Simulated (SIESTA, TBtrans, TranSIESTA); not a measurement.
# Green-function transport: Ir(111) with the stacking steps - + - + -, part 2 of 4

Which level of theory is enough for the transmission of Ir(111) with the stacking steps - + - + -? The current runs along the third cell vector; the first and last atoms are layers of the leads.

SIESTA 5.4.2, TranSIESTA 5.4.2 and TBtrans 5.4.2; PBE, numerical atomic orbitals (DZP), PseudoDojo norm-conserving files converted to PSML; other levels are named step by step (the session's first sound run).

So far. Step 2 (The electrode): SIESTA lists orbital radii in bohr. The longest on the lead's atoms, 5.96 bohr, is 3.15 Å, so two such orbitals overlap up to 6.31 Å; the nearest atoms of layers two apart are 9.08 Å apart. The projectors of the pseudopotentials let the Hamiltonian reach a little farther than the overlap.

**3. The junction at zero bias, case PBE, DZP**

This step: PBE, numerical atomic orbitals (DZP), PseudoDojo norm-conserving files converted to PSML; open system by non-equilibrium Green functions (TranSIESTA 5.4.2).

The scattering region is made self-consistent with the leads attached; the density comes from a contour in the complex plane, and the charge is free to flow in or out.

The input, DEV.fdf:

```
SystemLabel DEV
NumberOfAtoms 18
NumberOfSpecies 1
%block ChemicalSpeciesLabel
  1 77 Ir
%endblock ChemicalSpeciesLabel
LatticeConstant 1.0 Ang
%block LatticeVectors
  2.736503 0.000000 0.000000
  1.368252 2.369881 0.000000
  0.000000 0.000000 40.218220
%endblock LatticeVectors
AtomicCoordinatesFormat Ang
%block AtomicCoordinatesAndAtomicSpecies
  0.000000 0.000000 1.117173 1
  1.368252 0.789960 3.351518 1
  2.736503 1.579921 5.585864 1
  0.000000 0.000000 7.820209 1
  1.368252 0.789960 10.054555 1
  2.736503 1.579921 12.288900 1
  1.368252 0.789960 14.523246 1
  2.736503 1.579921 16.757592 1
  1.368252 0.789960 18.991937 1
  2.736503 1.579921 21.226283 1
  1.368252 0.789960 23.460628 1
  2.736503 1.579921 25.694974 1
  0.000000 0.000000 27.929319 1
  1.368252 0.789960 30.163665 1
  2.736503 1.579921 32.398010 1
  0.000000 0.000000 34.632356 1
  1.368252 0.789960 36.866701 1
  2.736503 1.579921 39.101047 1
%endblock AtomicCoordinatesAndAtomicSpecies
XC.Functional GGA
XC.Authors PBE
PAO.BasisSize DZP
PAO.EnergyShift 0.01 Ry
PAO.SplitNorm 0.15
Mesh.Cutoff 300 Ry
ElectronicTemperature 300 K
Spin non-polarized
MaxSCFIterations 200
SCF.MustConverge true
SCF.DM.Tolerance 0.002
SCF.H.Tolerance 0.03 eV
TS.SCF.DM.Tolerance 0.0001
TS.SCF.H.Tolerance 2.205e-04 Ry
SCF.Mixer.Method Pulay
SCF.Mixer.Weight 0.05
SCF.Mixer.History 10
WriteMullikenPop 1
%block kgrid.MonkhorstPack
  10 0 0 0.0
  0 10 0 0.0
  0 0 2 0.0
%endblock kgrid.MonkhorstPack
%block TS.Elecs
  Left
  Right
%endblock TS.Elecs
%block TS.Elec.Left
  HS ELEC.TSHS
  DM-init bulk
  chemical-potential Left
  semi-inf-direction -A3
  electrode-position 1
  bulk true
  Eta 0.0001 eV
  Out-of-core true
  tbt.Out-of-core false
%endblock TS.Elec.Left
%block TS.Elec.Right
  HS ELEC.TSHS
  DM-init bulk
  chemical-potential Right
  semi-inf-direction +A3
  electrode-position end -1
  bulk true
  Eta 0.0001 eV
  Out-of-core true
  tbt.Out-of-core false
%endblock TS.Elec.Right
%block TS.ChemPots
  Left
  Right
%endblock TS.ChemPots
%block TS.ChemPot.Left
  mu V/2
  contour.eq
    begin
      C-Left
      T-Left
    end
%endblock TS.ChemPot.Left
%block TS.Contour.C-Left
  part circle
  from -120.0 eV + V/2 to -10 kT + V/2
  points 40
  method g-legendre
%endblock TS.Contour.C-Left
%block TS.Contour.T-Left
  part tail
  from prev to inf
  points 10
  method g-fermi
%endblock TS.Contour.T-Left
%block TS.ChemPot.Right
  mu -V/2
  contour.eq
    begin
      C-Right
      T-Right
    end
%endblock TS.ChemPot.Right
%block TS.Contour.C-Right
  part circle
  from -120.0 eV - V/2 to -10 kT - V/2
  points 40
  method g-legendre
%endblock TS.Contour.C-Right
%block TS.Contour.T-Right
  part tail
  from prev to inf
  points 10
  method g-fermi
%endblock TS.Contour.T-Right
TS.Elecs.Neglect.Principal true
TS.Contours.Eq.Pole 2.5 eV
%block TS.Contours.nEq
  neq
%endblock TS.Contours.nEq
%block TS.Contour.nEq.neq
  part line
  from -|V|/2 - 5 kT to |V|/2 + 5 kT
  delta 0.02 eV
  method mid-rule
%endblock TS.Contour.nEq.neq
Diag.ParallelOverK true
SaveElectrostaticPotential true
DM.UseSaveDM true
SolutionMethod transiesta
TS.Voltage 0 eV
TS.SCF.dQ.Converge false
TS.Contours.nEq.Eta 0.005 eV
```

Launch:

```console
OMP_NUM_THREADS=1 mpirun -n 4 siesta DEV.fdf > dzp.scf0.out
```

The program printed:

```text
[set-up: chosen lines alone; mixer, timer, moment and ruler lines and repeats of a warning are left out throughout]
                           *  WELCOME TO SIESTA  *
reinit: Reading from file DEV.fdf
reinit: System Label: DEV
Semicore shell(s) with  8 electrons included in the valence for Ir
# WARNING: This information might be incomplete!
siesta: System type = bulk
initatomlists: Number of atoms, orbitals, and projectors:     18   342   576
redata: Spin configuration                          = none
redata: Mesh Cutoff                                 =   300.0000 Ry
redata: Max. number of SCF Iter                     =      200
Total number of electrons:   306.000000
siesta: k-grid: Number of k-points = 116
Electrode: Left has very few k-points in the semi-infinite direction, at least 20 is recommended.
ts: Voltage                                         =    0.0000 Volts
ts: Electronic temperature                          =  300.000000 K
ts: Solution method                                 =    BTD
ts:           >> Electrodes <<
ts: >> Left
ts:   Semi-infinite direction for electrode         = negative wrt. E3
ts:   Chemical shift                                =    0.000000 eV
ts:   Electronic temperature                        =  300.000000 K
ts:   Bulk H, S in electrode region                 =    T
ts: >> Right
ts:   Semi-infinite direction for electrode         = positive wrt. E3
ts:   Chemical shift                                =    0.000000 eV
ts:   Electronic temperature                        =  300.000000 K
ts:   Bulk H, S in electrode region                 =    T
ts:            >> Residual contour <<
ts:    Number of poles                              =   16
ts:          >> Equilibrium contour <<
 Left principal cell is perfect!
 Right principal cell is perfect!
Attempting to read DM, EDM from TSDE file... Failed...
Attempting to read DM from file... Failed...
transiesta: Initialization run using siesta
InitMesh: MESH = 30 x 30 x 432 = 388800
InitMesh: Mesh cutoff (required, used) =   300.000   318.877 Ry
[...]
iscf     Eharris(eV)        E_KS(eV)     FreeEng(eV)     dDmax    Ef(eV) dHmax(eV)
   scf:    1   -56672.974722   -56342.794028   -56342.833776  1.849878  0.810993 76.830836
   scf:    2   -38688.887712   -50626.717063   -50626.755945  0.716216 -1.199414**********
   scf:    3   -55670.926273   -56334.924334   -56334.966462  0.715339  0.618156 97.118291
   scf:    4   -56308.750987   -56323.359140   -56323.403346  0.034219  0.601418128.294175
   scf:    5   -56377.087090   -56365.964659   -56366.001128  0.197742 -0.430524 29.894833
   scf:    6   -56261.679129   -56339.935350   -56339.976682  0.327795 -2.256052137.689029
   scf:    7   -56382.360122   -56363.674848   -56363.717751  0.096048 -2.623729 94.935440
   scf:    8   -56366.988920   -56365.352848   -56365.395820  0.002686 -2.617101 90.547230
   scf:    9   -56388.182898   -56383.085964   -56383.131576  0.049547 -2.550864 15.198580
   scf:   10   -56383.611037   -56383.419244   -56383.465276  0.004940 -2.545823  9.996566
   scf:   11   -56383.615266   -56383.530288   -56383.576404  0.003076 -2.547995  7.287706
   scf:   12   -56383.660335   -56383.649068   -56383.695485  0.004202 -2.545071  0.602296
   scf:   13   -56383.640217   -56383.650536   -56383.697089  0.003632 -2.551675  0.929636
   scf:   14   -56383.634678   -56383.651782   -56383.698186  0.003664 -2.553712  1.958551
   scf:   15   -56383.658843   -56383.655448   -56383.701885  0.002378 -2.559460  1.760332
   scf:   16   -56383.646158   -56383.660960   -56383.707550  0.002679 -2.561983  1.171938
   scf:   17   -56383.663221   -56383.664141   -56383.710665  0.000557 -2.564676  0.155206
   scf:   18   -56383.664250   -56383.664230   -56383.710760  0.000399 -2.565088  0.020710
SCF Convergence by DM+H criterion
max |DM_out - DM_in|         :     0.0003988965
max |H_out - H_in|      (eV) :     0.0207100352
SCF cycle converged after 18 iterations
[...]
*  WELCOME TO TRANSIESTA  *
[...]
transiesta: Initializing bulk DM in electrodes.
[...]
transiesta: Charge distribution, target =    306.00000
Total charge                  [Q]  :    305.99845
Device                        [D]  :    203.50736
Left                          [E1] :    50.50633
Left                 / device [C1] :     0.49138
Right                         [E2] :    50.50633
Right                / device [C2] :     0.49338
Other                         [O]  :      0.49367
Excess charge                [dQ]  : -1.55323E-03
ts-q:         D        E1        C1        E2        C2         dQ
ts-q:   203.476    50.506     0.477    50.506     0.521 -0.194E-01
[...]
iscf     Eharris(eV)        E_KS(eV)     FreeEng(eV)     dDmax    Ef(eV) dHmax(eV)
ts-scf:    1   -62570.988300   -62571.375451   -62571.375451  0.015977 -2.565088  6.478075
ts-q:   204.480    50.506     0.673    50.506     0.141  0.801E+00
ts-scf:    2   -61993.618866   -62388.907952   -62388.907952  0.216424 -2.565088173.599226
ts-q:   203.198    50.506     0.527    50.506     0.461 -0.308E+00
ts-scf:    3   -62543.504519   -62568.719759   -62568.719759  0.181262 -2.565088 29.988959
ts-q:   203.566    50.506     0.521    50.506     0.480  0.728E-01
ts-scf:    4   -62572.578057   -62571.397166   -62571.397166  0.016754 -2.565088  6.146617
ts-q:   203.504    50.506     0.492    50.506     0.493 -0.517E-02
ts-scf:    5   -62570.915130   -62571.412915   -62571.412915  0.017580 -2.565088  1.715869
ts-q:   203.506    50.506     0.495    50.506     0.499  0.641E-02
ts-scf:    6   -62571.803154   -62571.609539   -62571.609539  0.003956 -2.565088  0.665115
ts-q:   203.505    50.506     0.495    50.506     0.498  0.308E-02
ts-scf:    7   -62571.530349   -62571.573438   -62571.573438  0.001016 -2.565088  0.301579
ts-q:   203.506    50.506     0.494    50.506     0.497  0.251E-02
ts-scf:    8   -62571.509583   -62571.542008   -62571.542008  0.000572 -2.565088  0.127165
ts-q:   203.507    50.506     0.494    50.506     0.495  0.188E-02
ts-scf:    9   -62571.496517   -62571.519747   -62571.519747  0.000743 -2.565088  0.043130
ts-q:   203.506    50.506     0.494    50.506     0.495  0.127E-02
ts-scf:   10   -62571.509565   -62571.515053   -62571.515053  0.000086 -2.565088  0.012225
ts-q:   203.506    50.506     0.494    50.506     0.495  0.107E-02
ts-scf:   11   -62571.505080   -62571.510192   -62571.510192  0.000135 -2.565088  0.016813
ts-q:   203.506    50.506     0.494    50.506     0.495  0.105E-02
ts-scf:   12   -62571.512570   -62571.511394   -62571.511394  0.000091 -2.565088  0.011149
ts-q:   203.506    50.506     0.494    50.506     0.495  0.120E-02
ts-scf:   13   -62571.518115   -62571.514662   -62571.514662  0.000165 -2.565088  0.007945
ts-q:   203.506    50.506     0.494    50.506     0.495  0.130E-02
ts-scf:   14   -62571.524661   -62571.519595   -62571.519595  0.000150 -2.565088  0.002489
ts-q:   203.506    50.506     0.494    50.506     0.495  0.142E-02
ts-scf:   15   -62571.524777   -62571.522112   -62571.522112  0.000037 -2.565088  0.003186
ts-q:   203.506    50.506     0.494    50.506     0.495  0.142E-02
ts-scf:   16   -62571.522449   -62571.522280   -62571.522280  0.000019 -2.565088  0.002810
SCF Convergence by DM+H criterion
max |DM_out - DM_in|         :     0.0000185744
max |H_out - H_in|      (eV) :     0.0028101675
     Q(TS) - Q(dev)          :     0.0014166924
SCF cycle converged after 16 iterations
[...]
siesta: E_KS(eV) =           -56383.7047
[...]
Max    0.272383    constrained
[...]
Max    0.152351    constrained
[...]
transiesta: Charge distribution, target =    306.00000
Total charge                  [Q]  :    306.00142
Device                        [D]  :    203.50633
Left                          [E1] :    50.50633
Left                 / device [C1] :     0.49391
Right                         [E2] :    50.50633
Right                / device [C2] :     0.49485
Other                         [O]  :      0.49367
Excess charge                [dQ]  :  1.41669E-03
[...]
siesta: Final energy (eV):
siesta:  Band Struct. =  -10170.852129
siesta:       Kinetic =   15733.842656
siesta:       Hartree =    6879.811285
siesta:         Edftu =       0.000000
siesta:       Eso     =       0.000000
siesta:    Ext. field =       0.000000
siesta:         Exch. =  -10028.937392
siesta:         Corr. =    -669.769902
siesta:     Bulk bias =       0.000000
siesta:   Exch.-corr. =  -10698.707294
siesta:  Ion-electron =  -32037.344802
siesta:       Ion-ion =  -36261.306570
siesta:       Ekinion =       0.000000
siesta: D3 dispersion =       0.000000
siesta:         Total =  -56383.704725
ts:         E-dN  =       0.000000
ts:     Band Stru =   -6781.759143
ts:       Kinetic =   10500.465615
ts:      Ion-elec =  -32991.785316
ts:         Total =  -62571.522280
siesta:         Fermi =      -2.565088
siesta: Atomic forces (eV/Ang):
siesta:      1    0.000000   -0.000000    0.000451
siesta:      2   -0.000004    0.000003    0.022866
siesta:      3    0.000000   -0.000004    0.224942
siesta:      4    0.000000   -0.000000    0.054330
siesta:      5   -0.000003    0.000003   -0.081366
siesta:      6   -0.000022   -0.000019   -0.124661
siesta:      7    0.000014    0.000015    0.152159
siesta:      8   -0.000005   -0.000010    0.010703
siesta:      9    0.000006    0.000010   -0.010794
siesta:     10   -0.000014   -0.000014   -0.152351
siesta:     11    0.000022    0.000019    0.125010
siesta:     12    0.000003   -0.000003    0.082478
siesta:     13    0.000001    0.000001   -0.083456
siesta:     14   -0.000002    0.000004    0.022810
siesta:     15    0.000001   -0.000004    0.048843
siesta:     16    0.000003    0.000002   -0.272383
siesta:     17   -0.000003    0.000003   -0.019168
siesta:     18    0.000003   -0.000003   -0.000455
siesta: ----------------------------------------
siesta:    Tot   -0.000000    0.000001   -0.000042
[...]
WARNING: BASIS_ENTHALPY and BASIS_HARRIS_ENTHALPY files are deprecated. They will be removed in future releases.
[...]
Mulliken Atomic Populations:
Atom #   charge [q] valence [e]  Species
     1     0.000000   17.000000  Ir
     2    -0.000009   17.000009  Ir
     3    -0.000109   17.000109  Ir
     4    -0.000075   17.000075  Ir
     5     0.007812   16.992188  Ir
     6    -0.008159   17.008159  Ir
     7    -0.000162   17.000162  Ir
     8     0.000071   16.999929  Ir
     9     0.000067   16.999933  Ir
    10    -0.000160   17.000160  Ir
    11    -0.008159   17.008159  Ir
    12     0.007847   16.992153  Ir
    13     0.000318   16.999682  Ir
    14    -0.000513   17.000513  Ir
    15     0.000406   16.999594  Ir
    16    -0.000590   17.000590  Ir
    17    -0.000000   17.000000  Ir
    18     0.000000   17.000000  Ir
--------------------
 Total    -0.001417
[...]
Job completed
Job completed
```

The job ended after 3.3 min (4 MPI ranks of Arm Neoverse V1, shared host; peak memory 1 GiB).

Numbers from this step:

```yaml
orbitals: 342
excess_charge_of_the_open_region: 0.00142 e
```

The open region is not held to a fixed charge; it ends 0.0014 electron over neutrality, which is small.

(Continued in part 3 of 4.)

[Logs are printed without paths, hosts, clocks, repeated set-up lines and the standing remarks that a program may print on its own settings, such as how far it seeks lower states.]

[Hosts, paths, dates, database ids (printed as entryN), source tags and the programs' standing remarks are cut or masked in the printed files.]

[The hand estimate by Mott's formula is printed only where it lies within 25 % of the full integral.]
